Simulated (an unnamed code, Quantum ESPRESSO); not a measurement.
# Biaxial stiffness, residual stress and cubic strain energy of a 1T-TiTe₂ monolayer

A monolayer held on a substrate can be stretched or compressed equally along both in-plane axes. Its stiffness gives the stress this causes, and its anharmonicity tells how far the linear law can be used. For 1T-TiTe₂ we extract both from total energies at four strains, zero included, and then predict the energy at a fifth, 3 %, which was kept out of the fit.

## From elastic energy to three coefficients

Without shear, the harmonic elastic energy per unit area is

$$u=\tfrac12 C_{11}\varepsilon_1^2+C_{12}\varepsilon_1\varepsilon_2+\tfrac12 C_{22}\varepsilon_2^2 .$$

A hexagonal sheet has $C_{22}=C_{11}$. Setting $\varepsilon_1=\varepsilon_2=\varepsilon$ gives

$$u=(C_{11}+C_{12})\varepsilon^2=K\varepsilon^2 .$$

The starting cell may lie slightly off the minimum of the calculation that supplies the energies, so a linear term is needed. We also keep the first anharmonic term and neglect the fourth and higher orders:

$$\Delta E=a\varepsilon+b\varepsilon^2+c\varepsilon^3,\qquad K=\frac{b}{A}.$$

Division by the strain gives

$$Y=\frac{\Delta E}{\varepsilon}=a+b\varepsilon+c\varepsilon^2 .$$

At $\pm h$ the even and odd parts separate:

$$b=\frac{Y_+-Y_-}{2h},\qquad a_2=\frac{Y_++Y_-}{2}=a+ch^2 .$$

Subtracting $a_2+b\epsilon_4$ from the outer row, $Y_4=a+b\epsilon_4+c\epsilon_4^2$, leaves $c(\epsilon_4^2-h^2)$, hence

$$c=\frac{Y_4-a_2-b\epsilon_4}{\epsilon_4^2-h^2},\qquad a=a_2-ch^2 .$$

Near zero strain the cubic term hardly moves the minimum, so $a+2b\epsilon_0=0$ and $\epsilon_0=-a/2b$. A biaxial stress $\sigma$ does work along two axes, $dE=2A\sigma\,d\varepsilon$. The residual stress of the starting cell is therefore

$$\sigma_0=\frac{a}{2A}=-K\epsilon_0 .$$

## The numbers for TiTe₂

| quantity | symbol | value | unit | origin |
| --- | --- | --- | --- | --- |
| area of the unstrained cell | $A$ | 12.21 | Å² | computed [1] |
| strain step | $h$ | 1.5 | % | setting of the series |
| strain of the outer fitted row | $\epsilon_4$ | −3 | % | setting of the series |
| strain of the withheld run | $\epsilon^*$ | 3 | % | setting of the series |
| energy of the cell at −1.5 % less that at zero strain | $E_-$ | 16.87 | meV | computed [2] |
| energy of the cell at 1.5 % less that at zero strain | $E_+$ | 13.20 | meV | computed [2] |
| energy of the cell at −3 % less that at zero strain | $E_4$ | 67.07 | meV | computed [2] |

[1] Computed: unnamed code, plane-wave DFT, PBE, unnamed-code PAW.

[2] Computed: Quantum ESPRESSO 7.5, plane-wave DFT, PBE, GBRV ultrasoft pseudopotentials.

Constants: $e$ = 1.6022×10⁻¹⁹ C.

The atomic heights were held fixed while the in-plane lattice was scaled. Strains are in per cent and energies in meV. The divided energies are

$$Y_-=\frac{16.87}{-1.500}=-11.25\ \mathrm{meV}/\%,\qquad Y_+=\frac{13.20}{1.500}=8.800\ \mathrm{meV}/\%,$$

$$Y_4=\frac{67.07}{-3.000}=-22.36\ \mathrm{meV}/\% .$$

The inner pair gives

$$b=\frac{8.800+11.25}{2\times1.500}=6.683\ \mathrm{meV}/\%^2,\qquad a_2=\frac{8.800-11.25}{2}=-1.225\ \mathrm{meV}/\% .$$

The outer row adds the cubic coefficient and corrects the linear one:

$$c=\frac{-22.36+1.225+6.683\times3.000}{3.000^2-1.500^2}=\frac{-1.086}{6.750}=-0.161\ \mathrm{meV}/\%^3,$$

$$a=-1.225+0.161\times1.500^2=-0.8628\ \mathrm{meV}/\% .$$

For the stiffness, $10^{-3}$ converts meV to eV, $10^4$ removes the squared per cent, $e$ converts eV to joules, and $10^{20}$ converts Å⁻² to m⁻²:

$$K=\frac{6.683\times10^{-3}\times10^4}{12.21}\times1.6022\times10^{-19}\times10^{20}=87.69\ \mathrm{N/m}.$$

Force per length is the natural unit for a sheet; a value in GPa would require a conventional thickness.

The minimum lies at

$$\epsilon_0=\frac{0.8628}{2\times6.683}=0.065\ \% .$$

The residual stress $-K\epsilon_0$ is thus about $-0.057$ N/m. The negative sign means compression: at these heights the monolayer would expand slightly if released.

With strain as a pure number, the third-order constant relative to the stiffness is

$$\frac{100c}{b}=\frac{100\times(-0.161)}{6.683}=-2.41 .$$

The monolayer softens under tension and stiffens under compression. This constant contains both the third-order elastic constants and the difference between linear and finite strain.

At $\epsilon^*=3\ \%$ the parabola through the three middle rows and the cubic law predict

$$E_2^*=-1.225\times3.000+6.683\times3.000^2=56.47\ \mathrm{meV},$$

$$E_3^*=-0.8628\times3.000+6.683\times3.000^2-0.161\times3.000^3=53.21\ \mathrm{meV}.$$

| step | symbol | value | unit |
| --- | --- | --- | --- |
| Y at −h | $Y_-$ | −11.25 | meV per % |
| Y at +h | $Y_+$ | 8.800 | meV per % |
| Y at the outer row | $Y_4$ | −22.36 | meV per % |
| harmonic coefficient | $b$ | 6.683 | meV per %² |
| linear coefficient of the parabola through the three middle rows | $a_2$ | −1.225 | meV per % |
| cubic coefficient | $c$ | −0.161 | meV per %³ |
| linear coefficient with the cubic term | $a$ | −0.8628 | meV per % |
| biaxial stiffness | $K$ | 87.69 | N/m |
| strain of least energy | $\epsilon_0$ | 0.065 | % |
| third-order constant over the stiffness | $100c/b$ | −2.41 | – |
| predicted energy, parabola | $E^*_{2}$ | 56.47 | meV |
| predicted energy, cubic | $E^*_{3}$ | 53.21 | meV |

| quantity | estimate | reference | unit | estimate less reference |
| --- | --- | --- | --- | --- |
| energy at 3 %, cubic law | 53.21 | 54.19 (a) | meV | −0.98 (−1.8 %) |
| energy at 3 %, parabola | 56.47 | 54.19 (a) | meV | +2.3 (+4.2 %) |
| stiffness, against a parabola fitted to five strains at another level | 87.69 | 82.97 (b) | N/m | +4.7 (+5.7 %) |

(a) Full calculation of the withheld strain, by Quantum ESPRESSO 7.5, plane-wave DFT, PBE, GBRV ultrasoft pseudopotentials.

(b) Full calculation: Quantum ESPRESSO 7.5, plane-wave DFT, PBEsol, GBRV ultrasoft pseudopotentials.

## Reading the misses

The withheld energy comes from the same level of theory as the fitted ones, so it tests the polynomial and not PBE. The parabola is too high, as expected when a negative cubic term is omitted on the tensile side. The cubic law is too low by 0.98 meV, well beyond the rounding of the data.

For any cubic, the fourth difference of equally spaced values vanishes. With the zero-strain energy as origin, the prediction is therefore

$$E_3^*=4E_++4E_--E_4 .$$

An additional term $d\varepsilon^4$ makes this prediction miss by $-24dh^4$. If the whole miss is quartic, $d$ is positive and $dh^4\approx0.04$ meV. With strain as a pure number, that means $d/b\approx12$.

This is large for ordinary bond anharmonicity. A Morse bond has an energy proportional to

$$(1-e^{-s})^2=s^2-s^3+\tfrac{7}{12}s^4+\dots$$

If $s$ is proportional to strain, $d/b=\tfrac{7}{12}(c/b)^2\approx3$. This rough argument accounts for only about a quarter of the miss. The miss is sensitive to small errors: 0.1 meV in the zero-strain energy, which all rows share, changes it by 0.6 meV. Random scatter is nevertheless unlikely, because the PBEsol series has nearly the same fourth difference, roughly 1 meV. A systematic effect common to both series remains possible, such as the change of the plane-wave basis with cell size or the partly filled bands of this semimetal on a finite k mesh; that is conjecture. The fitted $d$ should not be used as an elastic constant.

The PBEsol stiffness is lower, but it was obtained at the PBE cell. PBEsol favours a smaller lattice: its energies are lowest near 2 % compression, so its series is centred on a stretched monolayer. The curvature $2b+6c\varepsilon$ falls by roughly 7 % for 1 % of stretch. The offset therefore has the right sign and is more than large enough to account for the lower value. The comparison does not rank the two functionals, each at its own lattice.

## What limits the accuracy

The cubic coefficient rests on small energy differences and on the neglect of higher orders. The third difference gives

$$c=\frac{E_++3E_--E_4}{6h^3},$$

so an error of 0.1 meV in $E_-$ changes $c$ by about 9 %, and the predicted energy by 0.4 meV. The neglected fourth order weighs more: a term $d\varepsilon^4$ shifts the fitted $c$ by $-2dh$. If the whole miss at 3 % is quartic, the magnitude of $c$ is too large by roughly 15 % of the fitted value.

The stiffness is much steadier. Since $K=(E_++E_-)/(2Ah^2)$, an error of 0.1 meV in $E_-$ changes it by only about 0.3 %; it scales inversely with the area.

For a real, free sheet, the fixed heights matter more. If a height change $z$ adds $g\varepsilon z+\tfrac12kz^2$ to the energy, minimising over $z$ replaces $b$ by $b-g^2/2k$. The relaxed stiffness is therefore smaller than the clamped value found here. The reduction may be substantial, because thinning under tension lets the Ti–Te bonds recover part of their length.

Measured cost of this study's runs, whether or not they are used above (TiTe2, k-mesh 12×12×1), on shared hosts:

| program | run | level | atoms | cutoff | hardware | wall time |
| --- | --- | --- | --- | --- | --- | --- |
| unnamed code | cell relaxation | PBE | 3 | 420 eV | 2 threads of Arm Neoverse V2 | 19 s |
